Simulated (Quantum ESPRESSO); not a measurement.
# Band extrema and thermoelectric coefficients of InP, part 3 of 5

Wanted: the gap, valleys, effective masses and constant-relaxation-time transport of InP.

Quantum ESPRESSO 7.5; DFT PBEsol, scalar-relativistic, plane waves, GBRV ultrasoft pseudopotentials.

So far, gap on the ground-state mesh (eV): step 2 (a first look on a coarse mesh) 0.566; step 3 (relaxing the structure) 0.597. The relaxed cell has a = 5.859 Å (conventional setting).

### 4. Ground state

The self-consistent density of the unstrained cell, on which its band runs build.

The input, scf.in:

```
&CONTROL
  calculation = 'scf'
  prefix      = 'x'
  outdir      = './tmp'
  pseudo_dir  = './pseudo'
  tprnfor     = .true.
  tstress     = .true.
/
&SYSTEM
  ibrav       = 0
  nat         = 2
  ntyp        = 2
  ecutwfc     = 40.0
  ecutrho     = 240.0
  occupations = 'fixed'
  nbnd        = 11
/
&ELECTRONS
  conv_thr         = 1.0d-12
  mixing_beta      = 0.7
  electron_maxstep = 100
/
ATOMIC_SPECIES
 P      30.9738  P.upf
 In    114.8180  In.upf
CELL_PARAMETERS angstrom
     0.000000000    2.929453468    2.929453468
     2.929453468    0.000000000    2.929453468
     2.929453468    2.929453468    0.000000000
ATOMIC_POSITIONS crystal
 P      0.000000000   0.000000000   0.000000000
 In     0.250000000   0.250000000   0.250000000
K_POINTS automatic
 10 10 10 0 0 0
```

On the command line:

```console
$ OMP_NUM_THREADS=1 mpirun -n 8 pw.x -nk 8 -in scf.in > scf.out
```

The program printed:

```text
[banner, memory and clock lines left out]
Program PWSCF v.7.5

     Message from routine setup:
     using ibrav=0 with symmetry is DISCOURAGED, use correct ibrav instead

     G-vector sticks info

     bravais-lattice index     =            0
     lattice parameter (alat)  =       7.8289  a.u.
     unit-cell volume          =     339.3020 (a.u.)^3
     number of atoms/cell      =            2
     number of atomic types    =            2
     number of electrons       =        18.00
     number of Kohn-Sham states=           11
     kinetic-energy cutoff     =      40.0000  Ry
     charge density cutoff     =     240.0000  Ry
     scf convergence threshold =      1.0E-12
     mixing beta               =       0.7000
     number of iterations used =            8  plain     mixing
     Exchange-correlation= SLA  PW   PSX  PSC
                           (   1   4  10   8   0   0   0)

     celldm(1)=   7.828895  celldm(2)=   0.000000  celldm(3)=   0.000000
     celldm(4)=   0.000000  celldm(5)=   0.000000  celldm(6)=   0.000000

     crystal axes: (cart. coord. in units of alat)
               a(1) = (   0.000000   0.707107   0.707107 )
               a(2) = (   0.707107   0.000000   0.707107 )
               a(3) = (   0.707107   0.707107   0.000000 )

     reciprocal axes: (cart. coord. in units 2 pi/alat)
               b(1) = ( -0.707107  0.707107  0.707107 )
               b(2) = (  0.707107 -0.707107  0.707107 )
               b(3) = (  0.707107  0.707107 -0.707107 )

     PseudoPot. # 1 for P  read from file:
     ./pseudo/P.upf
     Pseudo is Ultrasoft + core correction, Zval =  5.0
     Using radial grid of  903 points,  6 beta functions with:
                l(1) =   0
                l(2) =   0
                l(3) =   1
                l(4) =   1
                l(5) =   2
                l(6) =   2
     Q(r) pseudized with  8 coefficients,  rinner =    1.300   1.300   1.300
                                                       1.300   1.300

     PseudoPot. # 2 for In read from file:
     ./pseudo/In.upf
     Pseudo is Ultrasoft + core correction, Zval = 13.0
     Using radial grid of  889 points,  6 beta functions with:
                l(1) =   0
                l(2) =   0
                l(3) =   1
                l(4) =   1
                l(5) =   2
                l(6) =   2
     Q(r) pseudized with  6 coefficients,  rinner =    1.400   1.400   1.400
                                                       1.400   1.400

     atomic species   valence    mass     pseudopotential
     P                 5.00    30.97380     P ( 1.00)
     In               13.00   114.81800     In( 1.00)

     24 Sym. Ops. (no inversion) found

   Cartesian axes

     site n.     atom                  positions (alat units)
         1        P      tau(   1) = (   0.0000000   0.0000000   0.0000000  )
         2        In     tau(   2) = (   0.3535534   0.3535534   0.3535534  )

     number of k points=    47
                       cart. coord. in units 2pi/alat
        k(    1) = (   0.0000000   0.0000000   0.0000000), wk =   0.0020000
        k(    2) = (   0.0707107   0.0707107  -0.0707107), wk =   0.0160000
        k(    3) = (   0.1414214   0.1414214  -0.1414214), wk =   0.0160000
        k(    4) = (   0.2121320   0.2121320  -0.2121320), wk =   0.0160000
        k(    5) = (   0.2828427   0.2828427  -0.2828427), wk =   0.0160000
        k(    6) = (  -0.3535534  -0.3535534   0.3535534), wk =   0.0080000
        k(    7) = (   0.1414214  -0.0000000   0.0000000), wk =   0.0120000
        k(    8) = (   0.2121320   0.0707107  -0.0707107), wk =   0.0480000
        k(    9) = (   0.2828427   0.1414214  -0.1414214), wk =   0.0480000
        k(   10) = (   0.3535534   0.2121320  -0.2121320), wk =   0.0480000
        k(   11) = (  -0.2828427  -0.4242641   0.4242641), wk =   0.0480000
        k(   12) = (  -0.2121320  -0.3535534   0.3535534), wk =   0.0480000
        k(   13) = (  -0.1414214  -0.2828427   0.2828427), wk =   0.0480000
        k(   14) = (  -0.0707107  -0.2121320   0.2121320), wk =   0.0480000
        k(   15) = (   0.0000000  -0.1414214   0.1414214), wk =   0.0240000
        k(   16) = (   0.2828427  -0.0000000   0.0000000), wk =   0.0120000
[...]
k(   40) = (   0.0000000  -0.2828427   0.4242641), wk =   0.0480000
        k(   41) = (  -0.1414214  -0.5656854   0.7071068), wk =   0.0480000
        k(   42) = (  -0.0707107  -0.4949747   0.6363961), wk =   0.0960000
        k(   43) = (  -0.0000000  -0.4242641   0.5656854), wk =   0.0480000
        k(   44) = (  -0.7071068   0.1414214   0.0000000), wk =   0.0240000
        k(   45) = (  -0.1414214  -0.4242641   0.7071068), wk =   0.0480000
        k(   46) = (  -0.0707107  -0.3535534   0.6363961), wk =   0.0480000
        k(   47) = (  -0.7071068   0.2828427   0.0000000), wk =   0.0240000

     Dense  grid:    21331 G-vectors     FFT dimensions: (  40,  40,  40)

     Smooth grid:    11575 G-vectors     FFT dimensions: (  32,  32,  32)

     Initial potential from superposition of free atoms

     starting charge      16.4998, renormalised to      18.0000
     Starting wfcs are   13 randomized atomic wfcs

     per-process dynamical memory:    27.4 Mb

     Self-consistent Calculation

     iteration #  1     ecut=    40.00 Ry     beta= 0.70
     Davidson diagonalization with overlap
     ethr =  1.00E-02,  avg # of iterations =  3.0

     total energy              =    -147.41979977 Ry
     estimated scf accuracy    <       2.53911648 Ry

     iteration #  2     ecut=    40.00 Ry     beta= 0.70
     Davidson diagonalization with overlap
     ethr =  1.00E-02,  avg # of iterations =  2.0

     total energy              =    -148.42896683 Ry
     estimated scf accuracy    <       1.40174745 Ry

     iteration #  3     ecut=    40.00 Ry     beta= 0.70
     Davidson diagonalization with overlap
     ethr =  7.79E-03,  avg # of iterations =  2.0

     total energy              =    -148.68932907 Ry
     estimated scf accuracy    <       0.01608862 Ry

     iteration #  4     ecut=    40.00 Ry     beta= 0.70
     Davidson diagonalization with overlap
     ethr =  8.94E-05,  avg # of iterations =  2.5

     total energy              =    -148.69340517 Ry
     estimated scf accuracy    <       0.00036053 Ry

     iteration #  5     ecut=    40.00 Ry     beta= 0.70
     Davidson diagonalization with overlap
     ethr =  2.00E-06,  avg # of iterations =  5.8

     total energy              =    -148.69355596 Ry
     estimated scf accuracy    <       0.00001435 Ry

     iteration #  6     ecut=    40.00 Ry     beta= 0.70
     Davidson diagonalization with overlap
[...]
estimated scf accuracy    <          1.5E-09 Ry

     iteration #  9     ecut=    40.00 Ry     beta= 0.70
     Davidson diagonalization with overlap
     ethr =  8.32E-12,  avg # of iterations =  5.9

     total energy              =    -148.69356466 Ry
     estimated scf accuracy    <          7.6E-10 Ry

     iteration # 10     ecut=    40.00 Ry     beta= 0.70
     Davidson diagonalization with overlap
     ethr =  4.23E-12,  avg # of iterations =  2.0

     total energy              =    -148.69356466 Ry
     estimated scf accuracy    <          1.5E-12 Ry

     iteration # 11     ecut=    40.00 Ry     beta= 0.70
     Davidson diagonalization with overlap
     ethr =  1.00E-13,  avg # of iterations =  6.1

     End of self-consistent calculation

          k = 0.0000 0.0000 0.0000 (  1459 PWs)   bands (ev):

    -7.2615  -7.2615  -7.2615  -7.1069  -7.1069  -4.6644   6.9029   6.9029
     6.9029   7.5001  10.9016

          k = 0.0707 0.0707-0.0707 (  1441 PWs)   bands (ev):

    -7.2742  -7.2564  -7.2564  -7.1066  -7.1066  -4.5480   5.7075   6.7752
     6.7752   8.3134  10.9616

          k = 0.1414 0.1414-0.1414 (  1429 PWs)   bands (ev):

    -7.3064  -7.2442  -7.2442  -7.1053  -7.1053  -4.2133   4.1627   6.4866
     6.4866   8.6356  11.4722

          k = 0.2121 0.2121-0.2121 (  1438 PWs)   bands (ev):

    -7.3437  -7.2318  -7.2318  -7.1017  -7.1017  -3.7113   2.7049   6.1904
     6.1904   8.5092  11.6804

          k = 0.2828 0.2828-0.2828 (  1435 PWs)   bands (ev):

    -7.3728  -7.2240  -7.2240  -7.0958  -7.0958  -3.1734   1.5621   5.9832
     5.9832   8.3537  11.6669

          k =-0.3536-0.3536 0.3536 (  1458 PWs)   bands (ev):

    -7.3837  -7.2219  -7.2219  -7.0934  -7.0934  -2.9073   1.0896   5.9098
     5.9098   8.2944  11.6323

          k = 0.1414-0.0000 0.0000 (  1443 PWs)   bands (ev):

    -7.2836  -7.2516  -7.2516  -7.1106  -7.1035  -4.5095   5.6837   6.5412
     6.5412   8.6858  10.4405

          k = 0.2121 0.0707-0.0707 (  1435 PWs)   bands (ev):

    -7.3102  -7.2416  -7.2392  -7.1138  -7.0997  -4.2480   4.5289   6.2013
     6.2720   9.1910  10.3963

          k = 0.2828 0.1414-0.1414 (  1444 PWs)   bands (ev):

    -7.3427  -7.2311  -7.2262  -7.1136  -7.0957  -3.7993   3.1381   5.9072
     5.9094   9.1719  10.9688

          k = 0.3536 0.2121-0.2121 (  1448 PWs)   bands (ev):

    -7.3709  -7.2233  -7.2175  -7.1080  -7.0918  -3.2582   1.9153   5.5542
     5.7416   9.0150  11.2618

          k =-0.2828-0.4243 0.4243 (  1455 PWs)   bands (ev):

    -7.3857  -7.2198  -7.2147  -7.1004  -7.0921  -2.8644   1.1976   5.3076
     5.7367   8.9235  11.3071

          k =-0.2121-0.3536 0.3536 (  1455 PWs)   bands (ev):

    -7.3817  -7.2197  -7.2172  -7.0982  -7.0961  -2.9568   1.3572   5.2191
     5.8901   8.9402  11.4299

          k =-0.1414-0.2828 0.2828 (  1441 PWs)   bands (ev):

    -7.3599  -7.2250  -7.2235  -7.1059  -7.0968  -3.4396   2.2895   5.3149
     6.1684   9.0524  11.6133

          k =-0.0707-0.2121 0.2121 (  1446 PWs)   bands (ev):

    -7.3276  -7.2380  -7.2325  -7.1104  -7.1002  -3.9665   3.5839   5.6132
     6.4986   9.1546  11.3387

          k = 0.0000-0.1414 0.1414 (  1438 PWs)   bands (ev):

    -7.2948  -7.2509  -7.2449  -7.1095  -7.1034  -4.3589   4.8716   6.1511
     6.7528   8.8832  10.8610

          k = 0.2828-0.0000 0.0000 (  1463 PWs)   bands (ev):

    -7.3363  -7.2262  -7.2262  -7.1230  -7.0947  -4.0659   4.2360   5.8197
     5.8197   9.6108   9.7920

          k = 0.3536 0.0707-0.0707 (  1444 PWs)   bands (ev):

[...]
k = 0.4243 0.1414-0.1414 (  1447 PWs)   bands (ev):

[...]
k =-0.2121-0.4950 0.4950 (  1452 PWs)   bands (ev):

[...]
k =-0.1414-0.4243 0.4243 (  1467 PWs)   bands (ev):

[...]
k =-0.0707-0.3536 0.3536 (  1453 PWs)   bands (ev):

[...]
k = 0.0000-0.2828 0.2828 (  1432 PWs)   bands (ev):

[...]
k = 0.4243 0.0000-0.0000 (  1443 PWs)   bands (ev):

[...]
k = 0.4950 0.0707-0.0707 (  1449 PWs)   bands (ev):

[...]
k =-0.1414-0.5657 0.5657 (  1460 PWs)   bands (ev):

[...]
k =-0.0707-0.4950 0.4950 (  1458 PWs)   bands (ev):

[...]
k =-0.0000-0.4243 0.4243 (  1458 PWs)   bands (ev):

[...]
k = 0.5657-0.0000 0.0000 (  1451 PWs)   bands (ev):

[...]
k =-0.0707-0.6364 0.6364 (  1451 PWs)   bands (ev):

[...]
k = 0.0000-0.5657 0.5657 (  1450 PWs)   bands (ev):

[...]
k =-0.7071 0.0000 0.0000 (  1428 PWs)   bands (ev):

[...]
k = 0.2828 0.1414 0.0000 (  1445 PWs)   bands (ev):

[...]
k = 0.3536 0.2121-0.0707 (  1444 PWs)   bands (ev):

[...]
k =-0.2828-0.4243 0.5657 (  1447 PWs)   bands (ev):

[...]
k =-0.2121-0.3536 0.4950 (  1452 PWs)   bands (ev):

[...]
k = 0.4243 0.1414-0.0000 (  1443 PWs)   bands (ev):

[...]
k =-0.2121-0.4950 0.6364 (  1460 PWs)   bands (ev):

[...]
k =-0.1414-0.4243 0.5657 (  1455 PWs)   bands (ev):

[...]
k =-0.0707-0.3536 0.4950 (  1454 PWs)   bands (ev):

[...]
k = 0.0000-0.2828 0.4243 (  1459 PWs)   bands (ev):

    -7.3848  -7.2139  -7.1978  -7.1182  -7.0942  -2.9850   2.0398   4.0620
     5.5323  10.2351  11.2295

          k =-0.1414-0.5657 0.7071 (  1453 PWs)   bands (ev):

    -7.4259  -7.1799  -7.1697  -7.1443  -7.0786  -2.5785   1.5856   4.3547
     4.6178   9.2827   9.8189

          k =-0.0707-0.4950 0.6364 (  1459 PWs)   bands (ev):

    -7.4244  -7.1875  -7.1669  -7.1371  -7.0838  -2.2836   1.2658   3.8319
     4.5463   9.5733  10.6587

          k =-0.0000-0.4243 0.5657 (  1455 PWs)   bands (ev):

    -7.4128  -7.1997  -7.1718  -7.1264  -7.0922  -2.2837   1.2879   3.5072
     4.7778   9.8291  11.6621

          k =-0.7071 0.1414 0.0000 (  1448 PWs)   bands (ev):

    -7.4395  -7.1700  -7.1626  -7.1461  -7.0764  -2.2118   1.1227   4.2974
     4.2977   9.1641   9.6375

          k =-0.1414-0.4243 0.7071 (  1452 PWs)   bands (ev):

    -7.4104  -7.2021  -7.1726  -7.1281  -7.0897  -2.4246   1.4488   3.7909
     4.6048  10.6720  10.8885

          k =-0.0707-0.3536 0.6364 (  1450 PWs)   bands (ev):

    -7.4123  -7.2032  -7.1683  -7.1259  -7.0925  -2.2505   1.2794   3.6635
     4.4021  10.7759  11.2574

          k =-0.7071 0.2828 0.0000 (  1446 PWs)   bands (ev):

    -7.4200  -7.1959  -7.1639  -7.1313  -7.0885  -2.1649   1.2095   3.9499
     3.9736  10.5900  10.8696

     highest occupied, lowest unoccupied level (ev):     6.9029    7.5001

!    total energy              =    -148.69356466 Ry
     estimated scf accuracy    <          1.4E-13 Ry

     The total energy is the sum of the following terms:
     one-electron contribution =     -55.64787114 Ry
     hartree contribution      =      39.99521203 Ry
     xc contribution           =     -43.28844919 Ry
     ewald contribution        =     -89.75245636 Ry

     convergence has been achieved in  11 iterations

     Forces acting on atoms (cartesian axes, Ry/au):

     atom    1 type  1   force =     0.00000000    0.00000000   -0.00000000
     atom    2 type  2   force =    -0.00000000   -0.00000000    0.00000000

     Total force =     0.000000     Total SCF correction =     0.000000

     Computing stress (Cartesian axis) and pressure

          total   stress  (Ry/bohr**3)                   (kbar)     P=        0.12
   0.00000079  -0.00000000  -0.00000000            0.12       -0.00       -0.00
  -0.00000000   0.00000079   0.00000000           -0.00        0.12        0.00
  -0.00000000  -0.00000000   0.00000079           -0.00       -0.00        0.12

     XML data file, charge density, pseudopotentials, collected wavefunctions
```

The job ended after 4.1 s (8 MPI ranks of Intel Xeon at 2.60GHz (Ice Lake), shared host; peak memory 0.08 GiB).

At this level the gap is 0.60 eV on the k-mesh of the self-consistent run, which can miss the band edges.

(Continued in part 4 of 5.)

[Launcher and loader lines and one remark on files are left out of these logs.]

[Logs are printed without paths, hosts, clocks, repeated set-up lines and the standing remarks that a program may print on its own settings, such as how far it seeks lower states.]

[Hosts, paths, dates, database ids (printed as entryN), source tags and the programs' standing remarks are cut or masked in the printed files.]
